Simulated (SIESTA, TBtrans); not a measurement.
## 1,4-benzenediamine between adatoms on two Au(111) faces, 3 x 3 cell: electron transport

Which level of theory is enough for the transmission of 1,4-benzenediamine between adatoms on two Au(111) faces, 3 x 3 cell? The current runs along the third cell vector; the first and last atoms are layers of the leads.

Program: SIESTA 5.4.2 and TBtrans 5.4.2. Level of theory: PBE, numerical atomic orbitals (DZP), PseudoDojo norm-conserving files converted to PSML; other levels are named step by step, in the first sound run; inputs show where later runs differ. Results are calculated unless marked as measured.

### Step 1. Starting point

The cell holds 90 atoms: 74 Au, 8 H, 2 N and 6 C. Cell: a = 8.846 Å, b = 8.846 Å, c = 29.981 Å, α = 90.0°, β = 90.0°, γ = 60.0°. Regions: left electrode layer, 27 atoms (27 Au); scattering region, 36 atoms (20 Au, 8 H, 2 N and 6 C); right electrode layer, 27 atoms (27 Au). The structure's axis is c.

As a file:

```xyz
90
Lattice="8.8459 0.0000 0.0000 4.4230 7.6608 0.0000 0.0000 0.0000 29.9807" Properties=species:S:1:pos:R:3 pbc="T T T"
Au    0.0000    0.0000    1.2038
Au    1.4743    2.5536    1.2038
Au    2.9486    5.1072    1.2038
Au    2.9486    0.0000    1.2038
Au    4.4230    2.5536    1.2038
Au    5.8973    5.1072    1.2038
Au    5.8973    0.0000    1.2038
Au    7.3716    2.5536    1.2038
Au    8.8459    5.1072    1.2038
Au    1.4743    0.8512    3.6113
Au    2.9486    3.4048    3.6113
Au    4.4230    5.9584    3.6113
Au    4.4230    0.8512    3.6113
Au    5.8973    3.4048    3.6113
Au    7.3716    5.9584    3.6113
Au    7.3716    0.8512    3.6113
Au    8.8459    3.4048    3.6113
Au   10.3202    5.9584    3.6113
Au    2.9486    1.7024    6.0189
Au    4.4230    4.2560    6.0189
Au    5.8973    6.8096    6.0189
Au    5.8973    1.7024    6.0189
Au    7.3716    4.2560    6.0189
Au    8.8459    6.8096    6.0189
Au    8.8459    1.7024    6.0189
Au   10.3202    4.2560    6.0189
Au   11.7945    6.8096    6.0189
Au    4.4230    2.5536    8.1857
H     4.4227    0.8679    9.6700
H     5.8829    1.7110    9.6700
N     4.9066    1.7159    9.9476
C     4.7044    2.0661   11.2871
H     6.5016    3.2509   11.4363
H     2.7798    1.1021   11.4363
C     5.5906    2.9289   11.9326
C     3.5141    1.7301   11.9326
C     5.3318    3.3771   13.2330
C     3.2553    2.1782   13.2330
H     6.0661    4.0051   13.7294
H     2.3443    1.8563   13.7294
C     4.1415    3.0411   13.8785
N     3.9393    3.3913   15.2180
H     4.4232    4.2393   15.4956
H     2.9630    3.3962   15.4956
Au    4.4230    2.5536   16.9800
Au    1.4743    0.8512   19.1468
Au    2.9486    3.4048   19.1468
Au    4.4230    5.9584   19.1468
Au    4.4230    0.8512   19.1468
Au    5.8973    3.4048   19.1468
Au    7.3716    5.9584   19.1468
Au    7.3716    0.8512   19.1468
Au    8.8459    3.4048   19.1468
Au   10.3202    5.9584   19.1468
Au    2.9486    1.7024   21.5543
Au    4.4230    4.2560   21.5543
Au    5.8973    6.8096   21.5543
Au    5.8973    1.7024   21.5543
Au    7.3716    4.2560   21.5543
Au    8.8459    6.8096   21.5543
Au    8.8459    1.7024   21.5543
Au   10.3202    4.2560   21.5543
Au   11.7945    6.8096   21.5543
Au    0.0000    0.0000   23.9619
Au    1.4743    2.5536   23.9619
Au    2.9486    5.1072   23.9619
Au    2.9486    0.0000   23.9619
Au    4.4230    2.5536   23.9619
Au    5.8973    5.1072   23.9619
Au    5.8973    0.0000   23.9619
Au    7.3716    2.5536   23.9619
Au    8.8459    5.1072   23.9619
Au    1.4743    0.8512   26.3694
Au    2.9486    3.4048   26.3694
Au    4.4230    5.9584   26.3694
Au    4.4230    0.8512   26.3694
Au    5.8973    3.4048   26.3694
Au    7.3716    5.9584   26.3694
Au    7.3716    0.8512   26.3694
Au    8.8459    3.4048   26.3694
Au   10.3202    5.9584   26.3694
Au    2.9486    1.7024   28.7770
Au    4.4230    4.2560   28.7770
Au    5.8973    6.8096   28.7770
Au    5.8973    1.7024   28.7770
Au    7.3716    4.2560   28.7770
Au    8.8459    6.8096   28.7770
Au    8.8459    1.7024   28.7770
Au   10.3202    4.2560   28.7770
Au   11.7945    6.8096   28.7770
```

### Step 2. One principal layer of the lead

The half-infinite leads enter through self-energies, which come from the Hamiltonian of one bulk principal layer. This run also gives the lead's Fermi level, to which the junction is matched.

File ELEC.fdf:

```
SystemLabel ELEC
NumberOfAtoms 27
NumberOfSpecies 4
%block ChemicalSpeciesLabel
  1 79 Au
  2 1 H
  3 7 N
  4 6 C
%endblock ChemicalSpeciesLabel
LatticeConstant 1.0 Ang
%block LatticeVectors
  8.845906 0.000000 0.000000
  4.422953 7.660779 0.000000
  0.000000 0.000000 7.222652
%endblock LatticeVectors
AtomicCoordinatesFormat Ang
%block AtomicCoordinatesAndAtomicSpecies
  0.000000 0.000000 1.203775 1
  1.474318 2.553593 1.203775 1
  2.948635 5.107186 1.203775 1
  2.948635 0.000000 1.203775 1
  4.422953 2.553593 1.203775 1
  5.897271 5.107186 1.203775 1
  5.897271 0.000000 1.203775 1
  7.371588 2.553593 1.203775 1
  8.845906 5.107186 1.203775 1
  1.474318 0.851198 3.611326 1
  2.948635 3.404791 3.611326 1
  4.422953 5.958384 3.611326 1
  4.422953 0.851198 3.611326 1
  5.897271 3.404791 3.611326 1
  7.371588 5.958384 3.611326 1
  7.371588 0.851198 3.611326 1
  8.845906 3.404791 3.611326 1
  10.320223 5.958384 3.611326 1
  2.948635 1.702395 6.018877 1
  4.422953 4.255988 6.018877 1
  5.897271 6.809581 6.018877 1
  5.897271 1.702395 6.018877 1
  7.371588 4.255988 6.018877 1
  8.845906 6.809581 6.018877 1
  8.845906 1.702395 6.018877 1
  10.320223 4.255988 6.018877 1
  11.794541 6.809581 6.018877 1
%endblock AtomicCoordinatesAndAtomicSpecies
XC.Functional GGA
XC.Authors PBE
PAO.BasisSize DZP
PAO.EnergyShift 0.01 Ry
PAO.SplitNorm 0.15
Mesh.Cutoff 300 Ry
ElectronicTemperature 300 K
Spin non-polarized
MaxSCFIterations 200
SCF.MustConverge true
SCF.DM.Tolerance 0.0001
SCF.H.Tolerance 0.001 eV
SCF.Mixer.Method Pulay
SCF.Mixer.Weight 0.05
SCF.Mixer.History 10
WriteMullikenPop 1
%block kgrid.MonkhorstPack
  4 0 0 0.0
  0 4 0 0.0
  0 0 14 0.0
%endblock kgrid.MonkhorstPack
Diag.ParallelOverK true
TS.HS.Save true
TS.DE.Save true
```

On the command line:

```console
OMP_NUM_THREADS=1 mpirun -n 4 siesta ELEC.fdf > dzp.lead.out
```

Log:

```text
[set-up: chosen lines alone; mixer, timer, moment and ruler lines and repeats of a warning are left out throughout]
                           *  WELCOME TO SIESTA  *
reinit: Reading from file ELEC.fdf
reinit: System Label: ELEC
Semicore shell(s) with  8 electrons included in the valence for Au
%block PAO.Basis                 # Define Basis set
# WARNING: This information might be incomplete!
Au                    5                    # Species label, number of l-shells
 n=5   0   1                         # n, l, Nzeta
   2.437
   1.000
 n=6   0   2                         # n, l, Nzeta
   6.130      4.444
   1.000      1.000
 n=5   1   1                         # n, l, Nzeta
   2.867
   1.000
 n=6   1   1                         # n, l, Nzeta
   6.130
   1.000
 n=5   2   2                         # n, l, Nzeta
   4.668      3.122
   1.000      1.000
H                     1                    # Species label, number of l-shells
 n=1   0   2 P   1                   # n, l, Nzeta, Polarization, NzetaPol
   5.233      3.529
   1.000      1.000
N                     2                    # Species label, number of l-shells
 n=2   0   2                         # n, l, Nzeta
   3.944      2.617
   1.000      1.000
 n=2   1   2 P   1                   # n, l, Nzeta, Polarization, NzetaPol
   4.781      3.167
   1.000      1.000
C                     2                    # Species label, number of l-shells
 n=2   0   2                         # n, l, Nzeta
   4.484      3.048
   1.000      1.000
 n=2   1   2 P   1                   # n, l, Nzeta, Polarization, NzetaPol
   5.436      3.692
   1.000      1.000
%endblock PAO.Basis
siesta: System type = bulk
initatomlists: Number of atoms, orbitals, and projectors:     27   513   675
redata: Spin configuration                          = none
redata: Mesh Cutoff                                 =   300.0000 Ry
redata: Max. number of SCF Iter                     =      200
Total number of electrons:   513.000000
siesta: k-grid: Number of k-points = 124
Attempting to read DM from file... Failed...
InitMesh: MESH = 80 x 80 x 80 = 512000
InitMesh: Mesh cutoff (required, used) =   300.000   301.395 Ry
[...]
iscf     Eharris(eV)        E_KS(eV)     FreeEng(eV)     dDmax    Ef(eV) dHmax(eV)
   scf:    1  -108627.005085  -108759.407909  -108759.448964  1.796324  0.653290 11.994354
   scf:    2  -108798.777836  -108779.452378  -108779.488144  0.102115  0.378191 10.612743
   scf:    3  -108880.735139  -108849.945371  -108849.964465  0.660068 -1.448376  0.142286
   scf:    4  -108849.634711  -108849.823436  -108849.842462  0.023311 -1.532359  0.323848
   scf:    5  -108850.010333  -108849.955960  -108849.975327  0.023031 -1.576852  0.017772
   scf:    6  -108849.952146  -108849.954260  -108849.973635  0.001947 -1.564589  0.047842
   scf:    7  -108849.957882  -108849.956253  -108849.975537  0.001714 -1.565677  0.022636
   scf:    8  -108849.956871  -108849.956821  -108849.976017  0.002045 -1.568206  0.010495
mix: Pulay -- inversion failed, > SVD [rank/size] 3 / 7
   scf:    9  -108849.956893  -108849.956868  -108849.976076  0.000442 -1.566187  0.001778
   scf:   10  -108849.956864  -108849.956866  -108849.976079  0.000090 -1.566223  0.000473
SCF Convergence by DM+H criterion
max |DM_out - DM_in|         :     0.0000899296
max |H_out - H_in|      (eV) :     0.0004730190
SCF cycle converged after 10 iterations
[...]
siesta: E_KS(eV) =          -108849.9569
[...]
Max    0.017453    constrained
[...]
siesta: Final energy (eV):
siesta:  Band Struct. =  -16898.982549
siesta:       Kinetic =   31191.780470
siesta:       Hartree =   19979.681488
siesta:         Edftu =       0.000000
siesta:       Eso     =       0.000000
siesta:    Ext. field =       0.000000
siesta:         Exch. =  -18010.371969
siesta:         Corr. =   -1113.691169
siesta:     Bulk bias =       0.000000
siesta:   Exch.-corr. =  -19124.063138
siesta:  Ion-electron =  -74327.798215
siesta:       Ion-ion =  -66569.557471
siesta:       Ekinion =       0.000000
siesta: D3 dispersion =       0.000000
siesta:         Total = -108849.956866
siesta:         Fermi =      -1.566223
[...]
WARNING: BASIS_ENTHALPY and BASIS_HARRIS_ENTHALPY files are deprecated. They will be removed in future releases.
[...]
Mulliken Atomic Populations:
Atom #   charge [q] valence [e]  Species
     1    -0.000243   19.000243  Au
     2     0.000006   18.999994  Au
     3     0.000006   18.999994  Au
     4     0.000006   18.999994  Au
     5     0.000020   18.999980  Au
     6     0.000006   18.999994  Au
     7     0.000006   18.999994  Au
     8     0.000006   18.999994  Au
     9    -0.000070   19.000070  Au
    10     0.000094   18.999906  Au
    11     0.000011   18.999989  Au
    12     0.000094   18.999906  Au
    13     0.000011   18.999989  Au
    14     0.000011   18.999989  Au
    15     0.000065   18.999935  Au
    16     0.000094   18.999906  Au
    17     0.000065   18.999935  Au
    18     0.000065   18.999935  Au
    19    -0.000007   19.000007  Au
    20    -0.000007   19.000007  Au
    21    -0.000100   19.000100  Au
    22    -0.000007   19.000007  Au
    23     0.000023   18.999977  Au
    24     0.000023   18.999977  Au
    25    -0.000100   19.000100  Au
    26     0.000022   18.999978  Au
    27    -0.000100   19.000100  Au
--------------------
 Total     0.000000
[...]
Job completed
Job completed
```

It took 3.3 min on 4 MPI ranks of Arm Neoverse V1, shared host; peak memory 1.1 GiB.

This step gave:

```
free energy                                    : -108849.9761 eV
Fermi energy                                   : -1.566 eV
orbitals                                       : 513
largest coupling past the next principal layer : 0 eV
```

SIESTA lists orbital radii in bohr. The longest on the lead's atoms, 6.13 bohr, is 3.24 Å, so two such orbitals overlap up to 6.49 Å; the nearest atoms of layers two apart are 9.78 Å apart. The projectors of the pseudopotentials let the Hamiltonian reach a little farther than the overlap.

The open system couples each principal layer to its neighbours alone. The stored Hamiltonian has no element past the next layer.

(Part 1 of 3 ends here.)

[Logs are printed without paths, hosts, clocks, repeated set-up lines and the standing remarks that a program may print on its own settings, such as how far it seeks lower states.]

[Hosts, paths, dates, database ids (printed as entryN), source tags and the programs' standing remarks are cut or masked in the printed files.]

[The hand estimate by Mott's formula is printed only where it lies within 25 % of the full integral.]
